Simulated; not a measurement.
## Generalised stacking fault on (111) (shuffle set) of a GaAs-GaSb solid solution (48 atoms): cost and accuracy of settings

One fixed geometry of generalised stacking fault on (111) (shuffle set) of a GaAs-GaSb solid solution (48 atoms) is solved on a ladder of settings. A setting counts as converged where the r.m.s. difference of forces stays under 1 % of the r.m.s. force.

Program: an electronic-structure code. Level of theory: Kohn-Sham DFT, PBE, PAW (set soft_2), plane waves. Results are calculated unless marked as measured.

## Step 1: Starting point

The cell holds 48 atoms: 24 Ga, 10 Sb and 14 As. Cell: a = 8.267 Å, b = 7.159 Å, c = 20.322 Å, α = 90.0°, β = 85.1°, γ = 90.0°. It derives from GaAs and GaSb. Zinc-blende GaAs lattice (a = 5.8453 Å, the value set for the mixture), cell with z along [111], 2 x 1 x 2 periods; the third cell vector is tilted by 0.417 of 1/2[1-10] and lengthened by 0 Å, so the cell holds one fault (shuffle set); displaced by a Gaussian of 0.01 Å; 10 of 24 As sites given to Sb at random (lattice constant by Vegard's rule between GaAs and GaSb).

What the set-up can't give: The host structure and its lattice constant were typed by rule, without a check against the phase diagram. The levels lack spin–orbit coupling, which is large for the heavy elements here.

## Step 2: Plane-wave single point

The first run fixes the reference, at a cutoff of 420 eV.

input.yaml reads:

```yaml
crystal:
  lattice:
    - [8.2665, 0.0, 0.0]
    - [0.0, 7.159, 0.0]
    - [1.72216, 0.0, 20.24871]
  atoms:
    - { symbol: Ga, position: [0.55639, 0.49949, 0.93768] }
    - { symbol: Sb, position: [0.73635, 0.4992, 0.06321] }
    - { symbol: Ga, position: [0.72826, 0.83, 0.10396] }
    - { symbol: As, position: [0.70092, 0.83388, 0.2295] }
    - { symbol: Ga, position: [0.05563, 0.49954, 0.93758] }
    - { symbol: As, position: [0.23787, 0.4992, 0.06177] }
    - { symbol: Ga, position: [0.22852, 0.82928, 0.10454] }
    - { symbol: As, position: [0.20231, 0.834, 0.22878] }
    - { symbol: Ga, position: [0.3044, 0.99956, 0.93837] }
    - { symbol: As, position: [0.48739, 0.99925, 0.06255] }
    - { symbol: Ga, position: [0.47949, 0.33332, 0.10376] }
    - { symbol: As, position: [0.45317, 0.3356, 0.22934] }
    - { symbol: Ga, position: [0.4424, 0.66593, 0.2709] }
    - { symbol: As, position: [0.41703, 0.66478, 0.39516] }
    - { symbol: Ga, position: [0.69546, 0.16793, 0.27045] }
    - { symbol: Sb, position: [0.6687, 0.16633, 0.39564] }
    - { symbol: Ga, position: [0.65652, 0.49978, 0.43723] }
    - { symbol: Sb, position: [0.63419, 0.49925, 0.56253] }
    - { symbol: Ga, position: [0.62737, 0.83457, 0.6035] }
    - { symbol: Sb, position: [0.59751, 0.83417, 0.7283] }
    - { symbol: Ga, position: [0.80672, 0.99944, 0.93813] }
    - { symbol: Sb, position: [0.98689, 0.00078, 0.06254] }
    - { symbol: Ga, position: [0.97678, 0.33452, 0.10452] }
    - { symbol: As, position: [0.95227, 0.33382, 0.22945] }
    - { symbol: Ga, position: [0.94538, 0.6683, 0.26992] }
    - { symbol: Sb, position: [0.91742, 0.66748, 0.3962] }
    - { symbol: Ga, position: [0.19066, 0.16454, 0.27121] }
    - { symbol: As, position: [0.16953, 0.16734, 0.3957] }
    - { symbol: Ga, position: [0.15904, 0.5001, 0.43672] }
    - { symbol: As, position: [0.13344, 0.50078, 0.56304] }
    - { symbol: Ga, position: [0.12514, 0.8358, 0.60407] }
    - { symbol: As, position: [0.0984, 0.83168, 0.72965] }
    - { symbol: Ga, position: [0.40939, 0.99942, 0.43695] }
    - { symbol: As, position: [0.38222, 0.00019, 0.56227] }
    - { symbol: Ga, position: [0.37392, 0.33277, 0.604] }
    - { symbol: As, position: [0.34841, 0.33311, 0.72967] }
    - { symbol: Ga, position: [0.33768, 0.66692, 0.77153] }
    - { symbol: Sb, position: [0.31364, 0.66746, 0.89552] }
    - { symbol: Ga, position: [0.59031, 0.16802, 0.77052] }
    - { symbol: Sb, position: [0.56252, 0.16664, 0.89623] }
    - { symbol: Ga, position: [0.90801, 0.99782, 0.43705] }
    - { symbol: Sb, position: [0.88213, 0.0022, 0.56253] }
    - { symbol: Ga, position: [0.87619, 0.33333, 0.60397] }
    - { symbol: As, position: [0.84708, 0.33141, 0.72925] }
    - { symbol: Ga, position: [0.84154, 0.66722, 0.77169] }
    - { symbol: As, position: [0.81098, 0.66543, 0.89609] }
    - { symbol: Ga, position: [0.0891, 0.16662, 0.77061] }
    - { symbol: Sb, position: [0.06514, 0.16416, 0.8957] }
kpoints:
  mp_grid: { grid: [2, 2, 1] }
hamiltonian:
  xc: pbe
scf:
  occupations: { method: fermi_dirac, width: 0.025 }
output:
  forces: true
  stress: true
  populations: intrinsic
  dos:
    method: { smearing: { sigma: 0.15 } }
    de: 0.1
    projected: { site_lists: { As: [As], Ga: [Ga], Sb: [Sb] } }
  eigenvalues: true
  bader: true
  write_density: true
  write_potential: true
  volumetric_format: npy
```

The run is started by

```bash
$ dft run input.yaml --threads 4 --pin off --max-ram 8192MiB --backend cpu --events-out ev --progress --plain --runs-dir out
```

Numbers of over 12 decimals in the logs are rounded to 6 here.

Log:

```text
Engine: dft, aarch64-unknown-linux-gnu
Pseudopotentials: kind: paw
Pseudopotential: Ga, paw, valence charge 13, recommended cutoff 420 eV (normal), Ga.paw
Pseudopotential: Sb, paw, valence charge 15, recommended cutoff 420 eV (normal), Sb.paw
Pseudopotential: As, paw, valence charge 15, recommended cutoff 420 eV (normal), As.paw
[... 5 lines on functional and potentials left out ...]
Crystal: 48 atoms, lattice volume = 1198.316 Å³
Basis set: ecut = 420 eV, 23397 PW (Γ), exchange–correlation on 120×96×288 points (8 copies of the dense FFT grid, shifted against one another)
Bands: 404, of which v1, the nominal top of the filled ones, is band 336 counted from 1 (335 counted from 0)
Symmetry: 1 space group operations
Space group: P1 (ITA 1), of the structure as read, at distance tolerance 1.1e-4 Å
k-points: 4
[... 7 lines on functional and potentials left out ...]
Initial density: superposition of atomic densities (neutral atoms: chi_scale 0, normalization atom), corrected by the library's trained network
Initial wavefunctions: pseudopotential atomic-orbital guess
Functional: x = pbe(κ = 0.804, μ = 0.219515), c = pbe(β = 0.066725)
SCF iter   1: F=—  HF=-223628.392539 eV  |F-HF|=—  |Δ(HF+E_count)|=         —  Δρ=2.07e-3  dr2=1.08e-1  ethr=1.77e-3  ⟨swp⟩=6.0  Hψ=5866  notcnv=0  defer=2
preconditioner: auto → LDOS  [metal: Δε(μ)=0.055 eV  Ē_g=14.071 eV  σ=0.025 eV  W_gap=0.50  n_scr=308 (ndim 8)  ℏωp=22.3 eV  f_vac=0.078  D(μ)=11.66/eV (n_scr^D=52)  β→1.0]
SCF iter   2: F=—  HF=-223628.349852 eV  |F-HF|=—  |Δ(HF+E_count)|=   4.27e-2  Δρ=1.26e-3  dr2=2.62e-2  ethr=1.61e-5  ⟨swp⟩=2.0  Hψ=2951  notcnv=0  defer=245
SCF iter   3: F=—  HF=-223628.342015 eV  |F-HF|=—  |Δ(HF+E_count)|=   7.84e-3  Δρ=5.35e-4  dr2=5.35e-3  ethr=3.90e-6  ⟨swp⟩=2.0  Hψ=2462  notcnv=0  defer=245
SCF iter   4: F=—  HF=-223628.339652 eV  |F-HF|=—  |Δ(HF+E_count)|=   2.36e-3  Δρ=1.28e-4  dr2=6.96e-4  ethr=7.96e-7  ⟨swp⟩=2.0  Hψ=2324  notcnv=0  defer=245
SCF iter   5: F=—  HF=-223628.339575 eV  |F-HF|=—  |Δ(HF+E_count)|=   7.69e-5  Δρ=4.63e-5  dr2=1.01e-4  ethr=1.04e-7  ⟨swp⟩=2.0  Hψ=2433  notcnv=0  defer=245
SCF iter   6: F=—  HF=-223628.339570 eV  |F-HF|=—  |Δ(HF+E_count)|=   5.44e-6  Δρ=1.59e-5  dr2=1.63e-5  ethr=1.50e-8  ⟨swp⟩=2.0  Hψ=2409  notcnv=0  defer=245
SCF iter   7: F=—  HF=-223628.339684 eV  |F-HF|=—  |Δ(HF+E_count)|=   1.14e-4  Δρ=6.65e-6  dr2=2.71e-6  ethr=2.43e-9  ⟨swp⟩=2.0  Hψ=2469  notcnv=0  defer=245
SCF iter   8: F=—  HF=-223628.339683 eV  |F-HF|=—  |Δ(HF+E_count)|=   1.93e-7  Δρ=2.65e-6  dr2=2.79e-7  ethr=4.04e-10  ⟨swp⟩=2.0  Hψ=2166  notcnv=0  defer=245
SCF iter   9: F=-223628.339683 eV  HF=-223628.339683 eV  |F-HF|=2.78e-8  |Δ(HF+E_count)|=   2.58e-8  Δρ=9.66e-7  dr2=3.68e-8  ethr=1.49e-11  ⟨swp⟩=14.2  Hψ=12510  notcnv=0
SCF 1 converged in 9 iterations: F = -223628.339683 eV  dr2 = 3.68e-8
  greatest PAW one-centre occupation: 0.999 electrons in one spin orbital (limit 2), on the As atom at site 45 (counted from 0), in its partial waves of l = 2
SCF converged after 9 iterations
Free energy (F): -223628.339683 eV
Harris-Foulkes:  -223628.339683 eV  (|F-HF|=2.78e-8)
Internal energy: -223628.310686 eV  (E = F + TS)
E sigma→0 (E₀):  -223628.325185 eV
Entropy (-TS):   -0.028998 eV (-0.604 meV/atom)
Fermi energy:    8.035396 eV
--- Per-component energies (eV) ---
  E_band       = -6970.389824
  E_kinetic    = 6302.630520
  E_local      = -93729.711377  (includes V_loc(G=0)·N_el)
  E_nonlocal   = 4431.469508
  E_hartree    = 45533.502955
  E_xc         = -4151.231010
  E_vxc        = -3463.441704  (∫ρ·V_xc dr)
  E_paw        = -119185.005446  (= ΣΔE_a)
  E_vpaw       = -11578.342526  (= ΣTr[D̂ρ^β])
  E_aug_tail   = -0.002613  (compensation charges beyond the density's cutoff)
  E_ewald      = -62829.963223
  E_smearing   = -0.028998  (= −TS)
  E_closure    = 0.000000  (closes the sum)
  Σ components = -223628.339683   (vs F -223628.339683, Δ=0.00e0)
--- Forces (eV/Å), atoms counted from 1 ---
  atom   1  Ga     1.16616766     0.43702913     0.76200470
  atom   2  Sb    -0.50068969     0.05723186    -1.40283233
  atom   3  Ga    -0.87736359     0.71827158     1.01213051
  atom   4  As    -0.03070924     0.01071755     0.07043951
  atom   5  Ga    -0.56548353     0.35838875     0.73775436
  atom   6  As    -0.56673470    -0.05485486    -0.21468242
  atom   7  Ga     1.05008521    -0.57368210     0.39154641
  atom   8  As    -0.04111400    -0.03373829     0.16649275
  atom   9  Ga     0.58616974    -0.11074680     1.29914158
  atom  10  As    -0.69688923    -0.02809723    -0.21651745
  atom  11  Ga    -1.14714073    -0.91196782     0.73176056
  atom  12  As    -0.23879337    -0.18692271     0.09673022
  atom  13  Ga     0.06149048     0.01431971    -0.09033380
  atom  14  As    -0.05787867     0.13644386     0.17858672
[...]
atom  47  Ga     0.05722857     0.05107091    -1.25395789
  atom  48  Sb    -0.06175643     0.39480657    -0.12256497
  max |Σ_I F_I| component: 4.46e-5 eV/Å
--- Stress (GPa, compression-positive) ---
        3.464077       0.052768      -1.037895
        0.052768       3.472966      -0.519606
       -1.037895      -0.519606       3.367184
  P = ⅓ Tr σ = 3.4347 GPa (34.347 kbar)
--- Band table (eV) ---
  k-point 0: bands = ["-27.4273", "-27.4233", "-27.4075", "-27.4042", [... 388 levels ...], "12.7534", "12.8232", "12.9386", "13.0158", "13.0601", "13.1694", "13.1840", "13.2373", "13.2511", "13.3903", "13.4292", "13.5215"]
[...]
--- intrinsic populations: 48 sites ---
  site symbol       q [e]
     0     Ga     13.1585
     1     Sb     14.7079
     2     Ga     13.1642
[...]
47     Sb     14.5943
  spilling = -0.000000 (of n_electrons = 672.000000)
--- Bader charges: 48 sites ---
  site symbol  charge [e]  shift [e]
     0     Ga      0.4403     0.0003
     1     Sb     -0.3389     0.0002
     2     Ga      0.4681     0.0005
[...]
47     Sb     -0.2522     0.0004
  estimated error of the sums over rays = 4.8e-4 e
```

Wall time 3.7 min (4 threads of Arm Neoverse V2, shared host); peak memory 5.3 GiB.

The program notes that it cut back its work space to fit the memory limit.

Read from the output:

```yaml
free_energy: -223628.3397 eV
free_energy_per_atom: -4658.9237 eV/atom
scf_cycles: 9
pressure: 3.435 GPa
r_m_s_force_component: 0.5541 eV/Å
longest_force: 1.638 eV/Å
fermi_energy: 8.035 eV
levels_partly_filled_by_over_2_per_cent: 6
```

The r.m.s. force component of 0.55 eV/Å and the pressure of 3.4 GPa set the scale for the differences below.

## Step 3: Γ point alone

Γ alone is the cheapest sampling; it is sound only if the cell is large enough.

input.yaml, the sections that differ from step 2:

```yaml
kpoints:
  mp_grid: { grid: [1, 1, 1] }
output:
  forces: true
  stress: true
  populations: true
  dos:
    method: { smearing: { sigma: 0.15 } }
    de: 0.1
    projected: { site_lists: { As: [As], Ga: [Ga], Sb: [Sb] } }
  eigenvalues: true
# crystal, hamiltonian, scf: as in step 2
```

Log:

```text
[...]
Crystal: 48 atoms, lattice volume = 1198.316 Å³
Basis set: ecut = 420 eV, 23397 PW (Γ), exchange–correlation on 120×96×288 points (8 copies of the dense FFT grid, shifted against one another)
Bands: 404, of which v1, the nominal top of the filled ones, is band 336 counted from 1 (335 counted from 0)
Symmetry: 1 space group operations
[...]
k-points: 1
[...]
SCF iter   1: F=—  HF=-223616.985091 eV  |F-HF|=—  |Δ(HF+E_count)|=         —  Δρ=6.41e-3  dr2=5.49e-1  ethr=1.77e-3  ⟨swp⟩=6.0  Hψ=1462  notcnv=0
[...]
SCF iter  12: F=-223616.844465 eV  HF=-223616.844465 eV  |F-HF|=6.62e-8  |Δ(HF+E_count)|=   4.83e-9  Δρ=1.14e-6  dr2=7.60e-8  ethr=1.49e-11  ⟨swp⟩=10.0  Hψ=1908  notcnv=0
SCF 1 converged in 12 iterations: F = -223616.844465 eV  dr2 = 7.60e-8
[...]
SCF converged after 12 iterations
Free energy (F): -223616.844465 eV
[...]
Internal energy: -223616.778430 eV  (E = F + TS)
E sigma→0 (E₀):  -223616.811447 eV
Entropy (-TS):   -0.066034 eV (-1.376 meV/atom)
Fermi energy:    8.133676 eV
[...]
--- Forces (eV/Å), atoms counted from 1 ---
  atom   1  Ga     1.30989253     0.33119132     0.78111241
  atom   2  Sb    -0.63610382     0.24308618    -1.31546936
  atom   3  Ga    -0.96717736     0.47482297     1.07423592
  atom   4  As    -0.00164532     0.35859532    -0.14363532
  atom   5  Ga    -0.50723779     0.25439178     0.78296023
  atom   6  As    -0.58617317     0.16463293    -0.44469528
  atom   7  Ga     1.01714131    -0.85412423     0.43286517
  atom   8  As    -0.03628135     0.32422229    -0.04044606
  atom   9  Ga     0.75233485    -0.26171951     1.31496394
  atom  10  As    -0.91930981     0.16793273    -0.40040561
  atom  11  Ga    -1.23202241    -1.10948267     0.81235609
  atom  12  As    -0.22072176     0.14865262    -0.07649096
  atom  13  Ga     0.05890341    -0.25393368    -0.01762209
  atom  14  As    -0.08368287     0.38285587     0.04540573
[...]
atom  47  Ga     0.13593011    -0.13493945    -1.17354832
  atom  48  Sb    -0.01505724     0.41829550     0.01713456
  max |Σ_I F_I| component: 5.62e-5 eV/Å
--- Stress (GPa, compression-positive) ---
       11.427934       0.221847      -1.416156
        0.221847       1.514257      -0.469830
       -1.416156      -0.469830       2.606213
  P = ⅓ Tr σ = 5.1828 GPa (51.828 kbar)
--- Band table (eV) ---
[...]
--- Löwdin populations: 48 sites ---
  site symbol       q [e]
     0     Ga     13.0816
     1     Sb     14.7193
     2     Ga     13.1054
[...]
47     Sb     14.6078
  spilling = 0.001624 (of n_electrons = 672.000000)
```

It took 19 s on 4 threads; peak memory 1.7 GiB.

Forces differ from the reference by 154 meV/Å r.m.s., 28 % of their size, far over a tolerance of 1 %; the energy by +239 meV/atom and the pressure by +1.7 GPa. The setting is coarser than the default on purpose.

## Step 4: Functional r2SCAN (500 eV)

The meta-GGA r2SCAN uses the kinetic energy density as well as the density and its gradient. Besides, the cutoff goes from 420 to 500 eV.

This step: Kohn-Sham DFT, r2SCAN, PAW (set soft_2), plane waves.

input.yaml, the sections that differ from step 3:

```yaml
kpoints:
  mp_grid: { grid: [2, 2, 1] }
hamiltonian:
  xc: r2scan
output:
  forces: true
  stress: true
  populations: true
  dos:
    method: { smearing: { sigma: 0.08 } }
    de: 0.1
    projected: { site_lists: { As: [As], Ga: [Ga], Sb: [Sb] } }
  eigenvalues: true
# crystal, scf: as in step 3
```

Log:

```text
[...]
Crystal: 48 atoms, lattice volume = 1198.316 Å³
Basis set: ecut = 500 eV, 30313 PW (Γ), exchange–correlation on 256×216×600 points (64 copies of the dense FFT grid, shifted against one another)
Bands: 404, of which v1, the nominal top of the filled ones, is band 336 counted from 1 (335 counted from 0)
Symmetry: 1 space group operations
[...]
k-points: 4
[...]
SCF iter   1: F=—  HF=-224070.670959 eV  |F-HF|=—  |Δ(HF+E_count)|=         —  Δρ=8.44e-3  dr2=4.61e-1  dr2_τ=9.31e-2  ethr=1.77e-3  ⟨swp⟩=6.0  Hψ=5869  notcnv=0  defer=5
[...]
SCF iter   9: F=—  HF=-224070.884744 eV  |F-HF|=—  |Δ(HF+E_count)|=   5.16e-8  Δρ=3.63e-6  dr2=4.27e-7  dr2_τ=2.10e-9  ethr=2.87e-10  ⟨swp⟩=2.0  Hψ=2237  notcnv=0  defer=244
SCF iter  10: F=-224070.884744 eV  HF=-224070.884744 eV  |F-HF|=6.57e-8  |Δ(HF+E_count)|=   1.52e-8  Δρ=1.65e-6  dr2=9.19e-8  dr2_τ=9.48e-10  ethr=1.49e-11  ⟨swp⟩=11.0  Hψ=8771  notcnv=0
SCF 1 converged in 10 iterations: F = -224070.884744 eV  dr2 = 9.19e-8
[...]
SCF converged after 10 iterations
Free energy (F): -224070.884744 eV
[...]
Internal energy: -224070.864875 eV  (E = F + TS)
E sigma→0 (E₀):  -224070.874810 eV
Entropy (-TS):   -0.019869 eV (-0.414 meV/atom)
Fermi energy:    7.974723 eV
[...]
Σ components = -224070.884744   (vs F -224070.884744, Δ=0.00e0)
--- Forces (eV/Å), atoms counted from 1 ---
  atom   1  Ga     1.30552960     0.44202867     0.66134259
  atom   2  Sb    -0.65818558     0.03116684    -1.28621159
  atom   3  Ga    -0.88349648     0.71822032     1.06242622
  atom   4  As    -0.04995543     0.01416728     0.06389387
[...]
atom  48  Sb    -0.08064544     0.40746242    -0.15835532
  max |Σ_I F_I| component: 3.26e-5 eV/Å
--- Stress (GPa, compression-positive) ---
        0.818369       0.130721      -1.300946
        0.130721       0.960927      -0.612761
       -1.300946      -0.612761       1.198975
  P = ⅓ Tr σ = 0.9928 GPa (9.928 kbar)
--- Band table (eV) ---
[...]
--- Löwdin populations: 48 sites ---
  site symbol       q [e]
     0     Ga     13.0899
     1     Sb     14.7244
     2     Ga     13.0983
[...]
47     Sb     14.5924
  spilling = 0.001693 (of n_electrons = 672.000000)
```

Elapsed: 2.6 min, on 4 threads; peak memory 6 GiB.

Forces differ from the reference by 50 meV/Å r.m.s., 9.1 % of their size; the pressure by -2.4 GPa.

## Step 5: Cutoff 600 eV

A higher cutoff tests whether the basis of the reference is converged. It goes from 420 to 600 eV.

This step: Kohn-Sham DFT, PBE, PAW (set soft_2), plane waves.

input.yaml, the sections that differ from step 4:

```yaml
hamiltonian:
  xc: pbe
output:
  forces: true
  stress: true
  populations: true
  dos:
    method: { smearing: { sigma: 0.15 } }
    de: 0.1
    projected: { site_lists: { As: [As], Ga: [Ga], Sb: [Sb] } }
  eigenvalues: true
basis:
  ecutwfc: "600 eV"
# crystal, kpoints, scf: as in step 4
```

Log:

```text
[...]
Crystal: 48 atoms, lattice volume = 1198.316 Å³
Basis set: ecut = 600 eV, 39963 PW (Γ), exchange–correlation on 144×120×360 points (8 copies of the dense FFT grid, shifted against one another)
Bands: 404, of which v1, the nominal top of the filled ones, is band 336 counted from 1 (335 counted from 0)
Symmetry: 1 space group operations
[...]
k-points: 4
[...]
SCF iter   1: F=—  HF=-223628.457268 eV  |F-HF|=—  |Δ(HF+E_count)|=         —  Δρ=2.15e-3  dr2=1.10e-1  ethr=1.77e-3  ⟨swp⟩=6.0  Hψ=5877  notcnv=0  defer=5
[...]
SCF iter   8: F=—  HF=-223628.404189 eV  |F-HF|=—  |Δ(HF+E_count)|=   1.59e-7  Δρ=2.58e-6  dr2=2.89e-7  ethr=4.03e-10  ⟨swp⟩=2.0  Hψ=2166  notcnv=0  defer=245
SCF iter   9: F=-223628.404189 eV  HF=-223628.404189 eV  |F-HF|=2.57e-8  |Δ(HF+E_count)|=   3.08e-8  Δρ=9.36e-7  dr2=3.44e-8  ethr=1.49e-11  ⟨swp⟩=10.5  Hψ=8400  notcnv=0
SCF 1 converged in 9 iterations: F = -223628.404189 eV  dr2 = 3.44e-8
[...]
SCF converged after 9 iterations
Free energy (F): -223628.404189 eV
[...]
Internal energy: -223628.375242 eV  (E = F + TS)
E sigma→0 (E₀):  -223628.389715 eV
Entropy (-TS):   -0.028947 eV (-0.603 meV/atom)
Fermi energy:    8.035121 eV
[...]
Σ components = -223628.404189   (vs F -223628.404189, Δ=0.00e0)
--- Forces (eV/Å), atoms counted from 1 ---
  atom   1  Ga     1.16613279     0.43694568     0.76226203
  atom   2  Sb    -0.50075477     0.05712271    -1.40284299
  atom   3  Ga    -0.87732703     0.71839430     1.01205183
  atom   4  As    -0.03071979     0.01072141     0.07042512
[...]
atom  48  Sb    -0.06165556     0.39486286    -0.12267204
  max |Σ_I F_I| component: 4.87e-5 eV/Å
--- Stress (GPa, compression-positive) ---
        3.463945       0.052958      -1.038116
        0.052958       3.471982      -0.519573
       -1.038116      -0.519573       3.365688
  P = ⅓ Tr σ = 3.4339 GPa (34.339 kbar)
--- Band table (eV) ---
[...]
--- Löwdin populations: 48 sites ---
  site symbol       q [e]
     0     Ga     13.1270
     1     Sb     14.6877
     2     Ga     13.1318
[...]
47     Sb     14.5779
  spilling = 0.001580 (of n_electrons = 672.000000)
```

The job ended after 2.4 min (4 threads; peak memory 6.3 GiB).

Forces differ from the reference by 0.088 meV/Å r.m.s., 0.016 % of their size, well within a tolerance of 1 %; the energy by -1.3 meV/atom.

(Continued in part 2 of 3.)

[Logs are printed without paths, hosts, clocks, repeated set-up lines and the standing remarks that a program may print on its own settings, such as how far it seeks lower states.]

[Hosts, paths, dates, database ids (printed as entryN), source tags and the programs' standing remarks are cut or masked in the printed files.]
